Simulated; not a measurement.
## Electron–phonon scattering in ZrSiB in the AlB2 type

Wanted: the electron–phonon coupling λ, α²F(ω) and the phonon-limited resistivity of ZrSiB in the AlB2 type, on meshes from cheap to dear.

Program: an electronic-structure code. Level of theory: DFT PBE, scalar-relativistic, plane waves, PAW; PAW set soft_1. Results are calculated unless marked as measured.

The structure was built from a prototype and need not be the compound's stable phase.

## 1. Starting point

Symmetry: P-6m2, No. 187, hexagonal system. Conventional cell: a = 3.809 Å, b = 3.809 Å, c = 3.999 Å, α = 90.00°, β = 90.00°, γ = 120.00°. Nearest to Zr lie 6 Si at 2.97 Å and 6 B at 2.97 Å. B has 3 Si at 2.20 Å and 6 Zr at 2.97 Å nearest. Nearest to Si lie 3 B at 2.20 Å and 6 Zr at 2.97 Å. Farther neighbours are not listed.

## 2. Rough relaxation

The start is far from rest, so a relaxation with loose thresholds does the first part.

input.yaml

```yaml
crystal:
  lattice:
    - [3.80882, 0.0, 0.0]
    - [-1.90441, 3.29853, 0.0]
    - [0.0, 0.0, 3.99926]
  atoms:
    - { symbol: Zr, position: [0.0, 0.0, 0.0] }
    - { symbol: B, position: [0.33333333, 0.66666667, 0.5] }
    - { symbol: Si, position: [0.66666667, 0.33333333, 0.5] }
kpoints:
  mp_grid: { grid: [6, 6, 6] }
hamiltonian:
  xc: pbe
  pseudopotentials: { kind: paw, paw: { folder: soft_1 } }
scf:
  occupations: { method: gaussian, width: 0.1 }
output:
  forces: true
  stress: true
  eigenvalues: true
relax:
  adjacent_minimum: "off"
  f_tol: 0.05
  max_steps: 80
  cell: { stress_tol: 0.5 }
```

The run is started by

```console
dft run input.yaml --threads 4 --pin off --max-ram 12288MiB --backend cpu --events-out ev --progress --plain --runs-dir out
```

Numbers of over 12 decimals in the logs are rounded to 6 here.

Output:

```text
The last accepted step is kept in <dir> (removed where the run ends without a failure and the disk answers)
Engine: dft, aarch64-unknown-linux-gnu
Pseudopotentials: kind: paw
Pseudopotential: Zr, paw, valence charge 12, recommended cutoff 420 eV (normal), soft_1/Zr.paw
Pseudopotential: B, paw, valence charge 3, recommended cutoff 420 eV (normal), soft_1/B.paw
Pseudopotential: Si, paw, valence charge 4, recommended cutoff 420 eV (normal), soft_1/Si.paw
Functional definition: PBE
  parameter kappa = 0.804
  parameter beta = 0.066725
  exchange = pbe_x(kappa = kappa, mu = beta*pi^2/3)
  correlation = pbe_c(beta = beta)
Crystal: 3 atoms, lattice volume = 50.245 Å³
Basis set: ecut = 420 eV, 985 PW (Γ), exchange–correlation on 54×54×54 points (8 copies of the dense FFT grid, shifted against one another)
Bands: 14, of which v1, the nominal top of the filled ones, is band 10 counted from 1 (9 counted from 0)
Symmetry: 12 space group operations
Space group: P-6m2 (ITA 187), of the structure as read, at distance tolerance 3.7e-5 Å
k-points: 28 of 216 (time reversal used)
Non-local potential: Zr, projectors of the file, l = 0: 3, l = 1: 2, l = 2: 2, l = 3: 1
Non-local potential: B, projectors of the file, l = 0: 2, l = 1: 2, l = 2: 1
Non-local potential: Si, projectors of the file, l = 0: 2, l = 1: 2, l = 2: 1
PAW form: soft (Blöchl's): semilocal exchange-correlation on the pseudo side does not see the compensation charge
PAW one-centre angular grid: Zr, 590 points (default); XC on 64 Gauss nodes
PAW one-centre angular grid: B, 110 points (default); XC on 64 Gauss nodes
PAW one-centre angular grid: Si, 110 points (default); XC on 64 Gauss nodes
Initial density: superposition of atomic densities (chi_scale 0.1, normalization cell, long waves kept (reshape's long-wave potential 0.00 eV rms))
Initial wavefunctions: pseudopotential atomic-orbital guess
Functional: x = pbe(κ = 0.804, μ = 0.219515), c = pbe(β = 0.066725)
SCF iter   1: F=—  HF=-4976.376196 eV  |F-HF|=—  |Δ(HF+E_count)|=         —  Δρ=3.22e-2  dr2=9.60e-1  ethr=3.10e-3  ⟨swp⟩=5.5  Hψ=2244  notcnv=0
preconditioner: auto → none  [metal: Δε(μ)=0.052 eV  Ē_g=6.926 eV  σ=0.100 eV  W_gap=0.29  n_scr=8 (ndim 8)  ℏωp=17.4 eV  f_vac=0.000  D(μ)=2.61/eV (n_scr^D=20)  sad-step TF]
SCF iter   2: F=—  HF=-4976.257779 eV  |F-HF|=—  |Δ(HF+E_count)|=   1.18e-1  Δρ=2.08e-2  dr2=4.16e-1  ethr=3.10e-3  ⟨swp⟩=1.3  Hψ=624  notcnv=0
SCF iter   3: F=—  HF=-4976.168126 eV  |F-HF|=—  |Δ(HF+E_count)|=   8.97e-2  Δρ=1.85e-3  dr2=2.99e-3  ethr=2.19e-3  ⟨swp⟩=2.4  Hψ=646  notcnv=0  defer=1
SCF iter   4: F=—  HF=-4976.167307 eV  |F-HF|=—  |Δ(HF+E_count)|=   8.19e-4  Δρ=5.91e-4  dr2=2.86e-4  ethr=1.57e-5  ⟨swp⟩=2.3  Hψ=720  notcnv=0  defer=6
SCF iter   5: F=—  HF=-4976.167281 eV  |F-HF|=—  |Δ(HF+E_count)|=   2.55e-5  Δρ=2.09e-4  dr2=2.56e-5  ethr=1.50e-6  ⟨swp⟩=2.8  Hψ=637  notcnv=0  defer=6
SCF iter   6: F=—  HF=-4976.167285 eV  |F-HF|=—  |Δ(HF+E_count)|=   3.31e-6  Δρ=4.81e-5  dr2=1.32e-6  ethr=1.35e-7  ⟨swp⟩=2.0  Hψ=520  notcnv=0  defer=6
SCF iter   7: F=-4976.167285 eV  HF=-4976.167285 eV  |F-HF|=1.30e-8  |Δ(HF+E_count)|=   3.32e-8  Δρ=7.93e-6  dr2=3.55e-8  ethr=5.26e-10  ⟨swp⟩=6.3  Hψ=1889  notcnv=0
SCF 1 converged in 7 iterations: F = -4976.167285 eV  dr2 = 3.55e-8
  greatest PAW one-centre occupation: 0.996 electrons in one spin orbital (limit 2), on the Zr atom at site 0 (counted from 0), in its partial waves of l = 0
relax step   1: F+E_penalty+E_count = -4976.16728452 eV  Δ(F+E_penalty+E_count) = +0.000e0 eV  max|allowed force component| = 4.009e-17 eV/Å  Δτ_max = 0.0000 Å  P = -25.048 GPa  Ω = 50.245 Å³  (7 SCF iters, dr2 threshold 1.00e-7 eV, accepted)
Crystal: 3 atoms, lattice volume = 43.701 Å³
Basis set: ecut = 420 eV, 865 PW (Γ), exchange–correlation on 54×54×54 points (8 copies of the dense FFT grid, shifted against one another)
Initial density: handed on by an earlier stage of this run
Initial wavefunctions: those handed on with the density
iter 1 solved again at ethr=3.59e-4 eV; its pass at ethr=3.10e-3 eV (dr2=6.83e-2 eV) is discarded
SCF iter   1: F=—  HF=-4977.005819 eV  |F-HF|=—  |Δ(HF+E_count)|=         —  Δρ=9.09e-3  dr2=6.89e-2  ethr=3.59e-4  ⟨swp⟩=1.0  Hψ=2664  notcnv=0
preconditioner: auto → none  [metal: Δε(μ)=0.059 eV  Ē_g=7.541 eV  σ=0.100 eV  W_gap=0.32  n_scr=8 (ndim 8)  ℏωp=18.6 eV  f_vac=0.000  D(μ)=1.97/eV (n_scr^D=20)]
SCF iter   2: F=—  HF=-4976.987133 eV  |F-HF|=—  |Δ(HF+E_count)|=   1.87e-2  Δρ=1.93e-3  dr2=2.29e-3  ethr=3.59e-4  ⟨swp⟩=2.0  Hψ=607  notcnv=0
SCF iter   3: F=—  HF=-4976.986212 eV  |F-HF|=—  |Δ(HF+E_count)|=   9.20e-4  Δρ=4.39e-4  dr2=6.05e-5  ethr=1.21e-5  ⟨swp⟩=2.1  Hψ=515  notcnv=0
SCF iter   4: F=—  HF=-4976.986160 eV  |F-HF|=—  |Δ(HF+E_count)|=   5.28e-5  Δρ=6.42e-5  dr2=1.65e-6  ethr=3.18e-7  ⟨swp⟩=2.4  Hψ=526  notcnv=0
iter 5 did not close the SCF: its close was put off for the readings that it lacked (scf_convergence_deferred on its scf_iter line)
SCF iter   5: F=-4976.986159 eV  HF=-4976.986159 eV  |F-HF|=1.20e-8  |Δ(HF+E_count)|=   8.41e-7  Δρ=1.19e-5  dr2=5.26e-8  ethr=8.66e-9  ⟨swp⟩=2.0  Hψ=606  notcnv=0
SCF iter   6: F=-4976.986159 eV  HF=-4976.986159 eV  |F-HF|=2.12e-10  |Δ(HF+E_count)|=   4.39e-9  Δρ=2.64e-6  dr2=2.31e-9  ethr=2.77e-10  ⟨swp⟩=2.2  Hψ=1268  notcnv=0
SCF 2 converged in 6 iterations: F = -4976.986159 eV  dr2 = 2.31e-9
relax step   2: F+E_penalty+E_count = -4976.98615876 eV  Δ(F+E_penalty+E_count) = -8.189e-1 eV  max|allowed force component| = 1.156e-16 eV/Å  Δτ_max = 0.0000 Å  P = -13.505 GPa  Ω = 43.701 Å³  energy of the carried Pulay correction = +1.353e-3 eV  (6 SCF iters, dr2 threshold 3.00e-7 eV, accepted)
Crystal: 3 atoms, lattice volume = 38.043 Å³
Basis set: ecut = 420 eV, 751 PW (Γ), exchange–correlation on 54×54×54 points (8 copies of the dense FFT grid, shifted against one another)
iter 1 solved again at ethr=6.13e-4 eV; its pass at ethr=3.10e-3 eV (dr2=1.16e-1 eV) is discarded
SCF iter   1: F=—  HF=-4977.149092 eV  |F-HF|=—  |Δ(HF+E_count)|=         —  Δρ=1.32e-2  dr2=1.17e-1  ethr=6.13e-4  ⟨swp⟩=1.0  Hψ=2729  notcnv=0
preconditioner: auto → none  [metal: Δε(μ)=0.040 eV  Ē_g=8.381 eV  σ=0.100 eV  W_gap=0.22  n_scr=8 (ndim 8)  ℏωp=20.0 eV  f_vac=0.000  D(μ)=2.12/eV (n_scr^D=20)]
SCF iter   2: F=—  HF=-4977.116245 eV  |F-HF|=—  |Δ(HF+E_count)|=   3.28e-2  Δρ=3.29e-3  dr2=6.11e-3  ethr=6.13e-4  ⟨swp⟩=2.0  Hψ=620  notcnv=0
SCF iter   3: F=—  HF=-4977.113955 eV  |F-HF|=—  |Δ(HF+E_count)|=   2.29e-3  Δρ=5.23e-4  dr2=6.83e-5  ethr=3.22e-5  ⟨swp⟩=2.0  Hψ=526  notcnv=0
SCF iter   4: F=—  HF=-4977.113905 eV  |F-HF|=—  |Δ(HF+E_count)|=   4.93e-5  Δρ=8.40e-5  dr2=2.02e-6  ethr=3.59e-7  ⟨swp⟩=2.5  Hψ=543  notcnv=0
iter 5 did not close the SCF: its close was put off for the readings that it lacked (scf_convergence_deferred on its scf_iter line)
SCF iter   5: F=-4977.113905 eV  HF=-4977.113905 eV  |F-HF|=5.66e-9  |Δ(HF+E_count)|=   9.32e-7  Δρ=1.13e-5  dr2=2.61e-8  ethr=1.07e-8  ⟨swp⟩=2.1  Hψ=628  notcnv=0
SCF iter   6: F=-4977.113905 eV  HF=-4977.113905 eV  |F-HF|=5.10e-10  |Δ(HF+E_count)|=   1.12e-8  Δρ=2.69e-6  dr2=2.20e-9  ethr=1.37e-10  ⟨swp⟩=2.4  Hψ=1446  notcnv=0
SCF 3 converged in 6 iterations: F = -4977.113905 eV  dr2 = 2.20e-9
relax step   3: F+E_penalty+E_count = -4977.11390457 eV  Δ(F+E_penalty+E_count) = -1.277e-1 eV  max|allowed force component| = 8.789e-17 eV/Å  Δτ_max = 0.0000 Å  P = +9.149 GPa  Ω = 38.043 Å³  energy of the carried Pulay correction = +2.687e-3 eV  (6 SCF iters, dr2 threshold 3.00e-7 eV, accepted)
[...]
relax step   4: F+E_penalty+E_count = -4977.16430167 eV  Δ(F+E_penalty+E_count) = -5.040e-2 eV  max|allowed force component| = 1.542e-16 eV/Å  Δτ_max = 0.0000 Å  P = -0.428 GPa  Ω = 39.970 Å³  energy of the carried Pulay correction = +2.214e-3 eV  (6 SCF iters, dr2 threshold 3.00e-7 eV, accepted)
Basis set: ecut = 420 eV, 787 PW (Γ), exchange–correlation on 48×48×50 points (8 copies of the dense FFT grid, shifted against one another)
Initial wavefunctions: pseudopotential atomic-orbital guess (no wavefunctions were taken with the density)
iter 1 solved again at ethr=9.02e-8 eV; its pass at ethr=3.10e-3 eV (dr2=1.71e-5 eV) is discarded
SCF iter   1: F=—  HF=-4977.162955 eV  |F-HF|=—  |Δ(HF+E_count)|=         —  Δρ=1.61e-4  dr2=1.06e-6  ethr=9.02e-8  ⟨swp⟩=3.1  Hψ=3490  notcnv=0
preconditioner: auto → none  [metal: Δε(μ)=0.035 eV  Ē_g=7.997 eV  σ=0.100 eV  W_gap=0.20  n_scr=8 (ndim 8)  ℏωp=19.5 eV  f_vac=0.000  D(μ)=2.40/eV (n_scr^D=20)]
SCF iter   2: F=—  HF=-4977.162996 eV  |F-HF|=—  |Δ(HF+E_count)|=   4.13e-5  Δρ=8.18e-5  dr2=2.73e-7  ethr=5.59e-9  ⟨swp⟩=2.1  Hψ=517  notcnv=0
SCF iter   3: F=—  HF=-4977.162998 eV  |F-HF|=—  |Δ(HF+E_count)|=   1.75e-6  Δρ=6.22e-6  dr2=9.64e-9  ethr=1.44e-9  ⟨swp⟩=2.0  Hψ=551  notcnv=0
iter 4 did not close the SCF: its close was put off for the readings that it lacked (scf_convergence_deferred on its scf_iter line)
SCF iter   4: F=-4977.162998 eV  HF=-4977.162998 eV  |F-HF|=9.09e-13  |Δ(HF+E_count)|=   4.41e-9  Δρ=6.95e-7  dr2=1.05e-10  ethr=5.07e-11  ⟨swp⟩=2.0  Hψ=542  notcnv=0
iter 5 did not close the SCF: its close was put off for the readings that it lacked (scf_convergence_deferred on its scf_iter line)
SCF iter   5: F=-4977.162998 eV  HF=-4977.162998 eV  |F-HF|=0.00e0  |Δ(HF+E_count)|=  2.09e-11  Δρ=1.72e-7  dr2=4.64e-12  ethr=1.00e-12  ⟨swp⟩=2.5  Hψ=652  notcnv=0
SCF iter   6: F=-4977.162998 eV  HF=-4977.162998 eV  |F-HF|=0.00e0  |Δ(HF+E_count)|=  2.73e-12  Δρ=1.91e-8  dr2=9.04e-14  ethr=1.00e-12  ⟨swp⟩=1.3  Hψ=904  notcnv=0
SCF 5 converged in 6 iterations: F = -4977.162998 eV  dr2 = 9.04e-14
relax step   5: F+E_penalty+E_count = -4977.16299821 eV  Δ(F+E_penalty+E_count) = +1.303e-3 eV  max|allowed force component| = 1.110e-16 eV/Å  Δτ_max = 0.0000 Å  P = -0.451 GPa  Ω = 39.970 Å³  stress off target by 4.72e-1 GPa  SCF on the basis re-selected at this cell (its energy is not comparable with the rows above)  (6 SCF iters)
basis re-selected at this cell: Δ(F+E_penalty+E_count) = +1.303e-3 eV, ΔP = -0.023 GPa vs the last step (what re-selecting the basis moved, of the pressure what is left beyond the Pulay correction that the steps carried, after the strain that the cell walked since its last selection, with what the two solves' SCF thresholds leave and, on support functions, any second-order correction that the steps lacked; it is no measure of the basis error at this ecutwfc). The dense FFT grid was sized anew with the basis: this SCF ran on 24×24×25 points, the steps before it on 27×27×27, so part of this shift can come from that change (see relax.cell in the input reference). [rest of the remark cut]
SCF converged after 6 iterations
Free energy (F): -4977.162998 eV
Harris-Foulkes:  -4977.162998 eV  (|F-HF|=0.00e0)
Internal energy: -4977.150987 eV  (E = F + TS)
E sigma→0 (E₀):  -4977.156993 eV
Entropy (-TS):   -0.012011 eV (-4.004 meV/atom)
Fermi energy:    14.642268 eV
--- Per-component energies (eV) ---
  E_band       = -47.231033
  E_kinetic    = 410.539843
  E_local      = -619.530025  (includes V_loc(G=0)·N_el)
  E_nonlocal   = 105.085221
  E_hartree    = 214.148969
  E_xc         = -246.648912
  E_vxc        = -272.887681  (∫ρ·V_xc dr)
  E_paw        = -3553.840535  (= ΣΔE_a)
  E_vpaw       = -98.736340  (= ΣTr[D̂ρ^β])
  E_aug_tail   = 0.000014  (compensation charges beyond the density's cutoff)
  E_ewald      = -1286.905562
  E_smearing   = -0.012011  (= −TS)
  E_closure    = -0.000000  (closes the sum)
  Σ components = -4977.162998   (vs F -4977.162998, Δ=0.00e0)
--- Forces (eV/Å), atoms counted from 1 ---
  atom   1  Zr    -0.00000000     0.00000000     0.00000000
  atom   2  B      0.00000000    -0.00000000     0.00000000
  atom   3  Si    -0.00000000     0.00000000     0.00000000
  max |Σ_I F_I| component: 1.11e-16 eV/Å
--- Stress (GPa, compression-positive) ---
       -0.472204       0.000000       0.000000
        0.000000      -0.472204       0.000000
        0.000000       0.000000      -0.409708
  P = ⅓ Tr σ = -0.4514 GPa (-4.514 kbar)
--- Band table (eV; the first three rows and the last of 28) ---
  k-point 0: bands = [... 6 lower, 10.9164, 11.5485, 11.6513, 16.0212, 16.1240, 16.1240, 16.3400, 16.3400]
  k-point 1: bands = [... 6 lower, 11.1315, 11.1315, 13.2829, 14.6156, 14.6156, 16.2497, 16.5673, 16.5673]
  k-point 2: bands = [... 6 lower, 11.6973, 11.6973, 13.5784, 13.5784, 14.9532, 15.1594, 15.1594, 16.9008]
  k-point 27: bands = [... 6 lower, 8.8605, 10.7601, 11.1124, 17.0664, 17.3734, 17.4208, 18.4003, 18.5629]
--- Relaxed structure (4 steps of the walk, 4 accepted, 1 SCFs on fresh bases) ---
  F+E_penalty+E_count = -4977.16299821 eV   max|allowed force component| = 1.110e-16 eV/Å   (the final SCF, on the basis selected at the relaxed cell)
  cell:  # Å, volume = 39.9700 Å³
    - [3.527215, 0.0, 0.0]
    - [-1.763608, 3.054658, 0.0]
    - [0.0, 0.0, 3.709704]
  atoms:
    - { symbol: Zr, position: [0, 0, 0.0] }
    - { symbol: B, position: [0.333333, 0.666667, 0.500000] }
    - { symbol: Si, position: [0.666667, 0.333333, 0.500000] }
```

The job ended after 2.9 s (4 threads of Arm Neoverse V2, shared host; peak memory 0.34 GiB; 9.9 s of CPU time).

Relaxation path:

```csv
step,energy less that of the first step (eV),largest force component (eV/Å),pressure (GPa),volume (Å³)
1,0.0000,0.0000,-25.05,50.24
2,-0.8189,0.0000,-13.50,43.70
3,-0.9466,0.0000,9.15,38.04
4,-0.9970,0.0000,-0.43,39.97
5*,-0.9957,0.0000,-0.45,39.97
```

Relaxation steps marked * repeat the geometry before them on a plane-wave basis chosen anew for their cell, so energy and pressure can jump there.

The run keeps the 12 symmetry operations that it works with, so distortions that break them were not tested.

```csv
"conventional cell, symmetrised",before,after,change
a (Å),3.809,3.527,-7.4 %
b (Å),3.809,3.527,-7.4 %
c (Å),3.999,3.710,-7.2 %
volume (Å³/atom),16.75,13.32,-20.4 %
```

The relaxed structure:

```xyz
3
Lattice="3.5272 0.0000 0.0000 -1.7636 3.0547 0.0000 0.0000 0.0000 3.7097" Properties=species:S:1:pos:R:3 pbc="T T T"
Zr    0.0000    0.0000    0.0000
B     0.0000    2.0364    1.8549
Si    1.7636    1.0182    1.8549
```

Numbers from this step:

```yaml
pressure: -0.4514 GPa
volume_per_atom: 13.32 Å³/atom
metallic_on_mesh: yes
gap_on_the_k_mesh: 0 eV
```

The largest force is now zero by symmetry and the largest stress component 0.47 GPa.

## 3. Relaxation

Lattice constant and positions set the bands and the force constants, so the cell is relaxed first.

input.yaml, the sections that differ from step 2:

```yaml
crystal:
  lattice:
    - [3.5272154045, 0.0, 0.0]
    - [-1.7636077022, 3.0546581449, 0.0]
    - [0.0, 0.0, 3.709703509]
  atoms:
    - { symbol: Zr, position: [0.0, 0.0, 0.0] }
    - { symbol: B, position: [0.3333333333, 0.6666666667, 0.5] }
    - { symbol: Si, position: [0.6666666667, 0.3333333333, 0.5] }
kpoints:
  mp_grid: { grid: [9, 9, 8] }
relax:
  adjacent_minimum: "off"
  f_tol: 0.005
  max_steps: 80
  cell: { stress_tol: 0.05 }
# hamiltonian, scf, output: as in step 2
```

Output:

```text
[the first part of the log is left out]
  E_vxc        = -273.052079  (∫ρ·V_xc dr)
  E_paw        = -3553.895290  (= ΣΔE_a)
  E_vpaw       = -98.797630  (= ΣTr[D̂ρ^β])
  E_aug_tail   = 0.000014  (compensation charges beyond the density's cutoff)
  E_ewald      = -1288.914132
  E_smearing   = -0.010285  (= −TS)
  E_closure    = 0.000000  (closes the sum)
  Σ components = -4977.179283   (vs F -4977.179283, Δ=0.00e0)
[...]
--- Stress (GPa, compression-positive) ---
       -0.020110      -0.000000       0.000000
       -0.000000      -0.020110       0.000000
        0.000000       0.000000       0.018101
  P = ⅓ Tr σ = -0.0074 GPa (-0.074 kbar)
--- Band table (eV; the first three rows and the last of 60) ---
[...]
--- Relaxed structure (3 steps of the walk, 3 accepted, 1 SCFs on fresh bases) ---
[...]
cell:  # Å, volume = 39.7839 Å³
    - [3.519977, -2.880818980536628e-11, 0.0]
    - [-1.759989, 3.048390, 0.0]
    - [0.0, 0.0, 3.707640]
  atoms:
    - { symbol: Zr, position: [0, 0, 0.0] }
    - { symbol: B, position: [0.333333, 0.666667, 0.500000] }
    - { symbol: Si, position: [0.666667, 0.333333, 0.500000] }
```

Elapsed: 3.8 s, on 4 threads; peak memory 0.36 GiB; 14 s of CPU time.

Relaxation path:

| step | energy less that of the first step (eV) | largest force component (eV/Å) | pressure (GPa) | volume (Å³) |
| --- | --- | --- | --- | --- |
| 1 | 0.0000 | 0.0000 | -0.86 | 39.97 |
| 2 | -0.0005 | 0.0000 | 0.17 | 39.73 |
| 3 | -0.0006 | 0.0000 | -0.01 | 39.78 |
| 4 | -0.0006 | 0.0000 | -0.01 | 39.78 |

The log counts 1 steps on a newly chosen plane-wave basis, not all of them marked here; energy and pressure can jump at such steps.

```csv
"conventional cell, symmetrised",before,after,change
a (Å),3.527,3.520,-0.2 %
b (Å),3.527,3.520,-0.2 %
c (Å),3.710,3.708,-0.1 %
volume (Å³/atom),13.32,13.26,-0.5 %
```

The relaxed structure:

```cif
data_structure
_symmetry_space_group_name_H-M 'P 1'
_symmetry_Int_Tables_number 1
_cell_length_a 3.5200
_cell_length_b 3.5200
_cell_length_c 3.7076
_cell_angle_alpha 90.000
_cell_angle_beta 90.000
_cell_angle_gamma 120.000
_cell_volume 39.78
loop_
_atom_site_label
_atom_site_type_symbol
_atom_site_fract_x
_atom_site_fract_y
_atom_site_fract_z
_atom_site_occupancy
Zr1 Zr 0.00000 0.00000 0.00000 1
B2 B 0.33333 0.66667 0.50000 1
Si3 Si 0.66667 0.33333 0.50000 1
```

This step gave:

- pressure: -0.007373 GPa
- volume per atom: 13.26 Å³/atom

The largest force is now zero by symmetry and the largest stress component 0.020 GPa.

## 4. Relaxing tightly for phonons

No force is left; the cell is relaxed once more with another smearing and tight thresholds.

input.yaml, the sections that differ from step 3:

```yaml
crystal:
  lattice:
    - [3.5199771179, 0.0, 0.0]
    - [-1.7599885589, 3.0483896049, 0.0]
    - [0.0, 0.0, 3.7076399539]
  atoms:
    - { symbol: Zr, position: [0.0, 0.0, 0.0] }
    - { symbol: B, position: [0.3333333333, 0.6666666667, 0.5] }
    - { symbol: Si, position: [0.6666666667, 0.3333333333, 0.5] }
scf:
  occupations: { method: methfessel_paxton, width: 0.2 }
relax:
  adjacent_minimum: "off"
  f_tol: 0.001
  max_steps: 60
  cell: { stress_tol: 0.01 }
# kpoints, hamiltonian, output: as in step 3
```

Output:

```text
[the first part of the log is left out]
  E_vxc        = -273.059224  (∫ρ·V_xc dr)
  E_paw        = -3553.897502  (= ΣΔE_a)
  E_vpaw       = -98.799859  (= ΣTr[D̂ρ^β])
  E_aug_tail   = 0.000014  (compensation charges beyond the density's cutoff)
  E_ewald      = -1288.996286
  E_smearing   = -0.004384  (= −TS)
  E_closure    = 0.000000  (closes the sum)
  Σ components = -4977.176499   (vs F -4977.176499, Δ=0.00e0)
[...]
--- Stress (GPa, compression-positive) ---
        0.001748       0.000000      -0.000000
        0.000000       0.001748      -0.000000
        0.000000      -0.000000       0.003128
  P = ⅓ Tr σ = 0.0022 GPa (0.022 kbar)
--- Band table (eV; the first three rows and the last of 60) ---
[...]
--- Relaxed structure (3 steps of the walk, 3 accepted, 1 SCFs on fresh bases) ---
[...]
cell:  # Å, volume = 39.7765 Å³
    - [3.519327, -2.8862314638787484e-11, 0]
    - [-1.759664, 3.047827, 0]
    - [0.0, 0, 3.708313]
  atoms:
    - { symbol: Zr, position: [0, 0, 0] }
    - { symbol: B, position: [0.333333, 0.666667, 0.5] }
    - { symbol: Si, position: [0.666667, 0.333333, 0.5] }
```

It took 3.4 s on 4 threads; peak memory 0.36 GiB; 12 s of CPU time.

Little changed from the start: no atom moved by 0.005 Å and no cell edge by 0.1 %.

Numbers from this step:

* pressure: 0.002208 GPa

The largest force is now zero by symmetry and the largest stress component 0.0031 GPa, small enough for phonons.

(Continued in part 2 of 3.)

[Logs are printed without paths, hosts, clocks, repeated set-up lines and the standing remarks that a program may print on its own settings, such as how far it seeks lower states.]

[Hosts, paths, dates, database ids (printed as entryN), source tags and the programs' standing remarks are cut or masked in the printed files.]
